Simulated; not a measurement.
Computed results, one entry a study.

```cif
data_tisbasi2
_symmetry_space_group_name_H-M 'P 1'
_symmetry_Int_Tables_number 1
_cell_length_a 3.7593
_cell_length_b 3.7593
_cell_length_c 26.5262
_cell_angle_alpha 90.000
_cell_angle_beta 90.000
_cell_angle_gamma 120.000
_cell_volume 324.66
loop_
_atom_site_label
_atom_site_type_symbol
_atom_site_fract_x
_atom_site_fract_y
_atom_site_fract_z
_atom_site_occupancy
I1 I 0.33333 0.66667 0.33929 1
Ti2 Ti 0.00000 0.00000 0.40694 1
I3 I 0.33333 0.66667 0.47447 1
Sb4 Sb 0.66667 0.33333 0.60269 1
As5 As 0.33333 0.66667 0.66071 1
_calc_subject 'Stack of 2H-TiI2 under honeycomb AsSb, unshifted in a perpendicular field'
_calc_method 'plane-wave DFT, PBE-D4, built-in PAW (and 3 further levels or steps)'
_calc_program 'unnamed code'
_calc_settings_of_one_run 'cutoff 420 eV, 12×12×1 k-mesh, smearing width 0.05 eV, 2 layers, stack of 2H-TiI2 under honeycomb AsSb, unshifted, PAW set soft 2'
_calc_cost '11 runs, 13 min in all on 4 threads of Intel Xeon Platinum 8175M at 2.50GHz (Skylake/Cascade Lake), shared host (the runs of this entry)'
_calc_notes 'The program’s warnings: xc potential rough in thin density. Semilocal functionals give gaps that are too small, and excitons are not included. The field series itself is without spin-orbit coupling.'
_calc_gap_without_field '0.346 eV'
_calc_ionisation_energy_upper_face '4.16 eV'
_calc_electron_affinity_upper_face '3.82 eV'
_calc_step_between_the_vacuum_levels '0.486 eV'
_calc_equivalent_conductor_thickness_atoms_held '10.3 Å'
_calc_largest_split_over_2k_that_stays_linear_in_k_at_0p1_v_a '0.499 eV Å'
```

[Logs are printed without paths, hosts, clocks, repeated set-up lines and the standing remarks that a program may print on its own settings, such as how far it seeks lower states.]

[Hosts, paths, dates, database ids (printed as entryN), source tags and the programs' standing remarks are cut or masked in the printed files.]

[Maps of the electrostatic potential energy from the program leave out the sawtooth potential of an applied field or a dipole correction, so their vacuum need not be flat; planar profiles and work functions include it.]
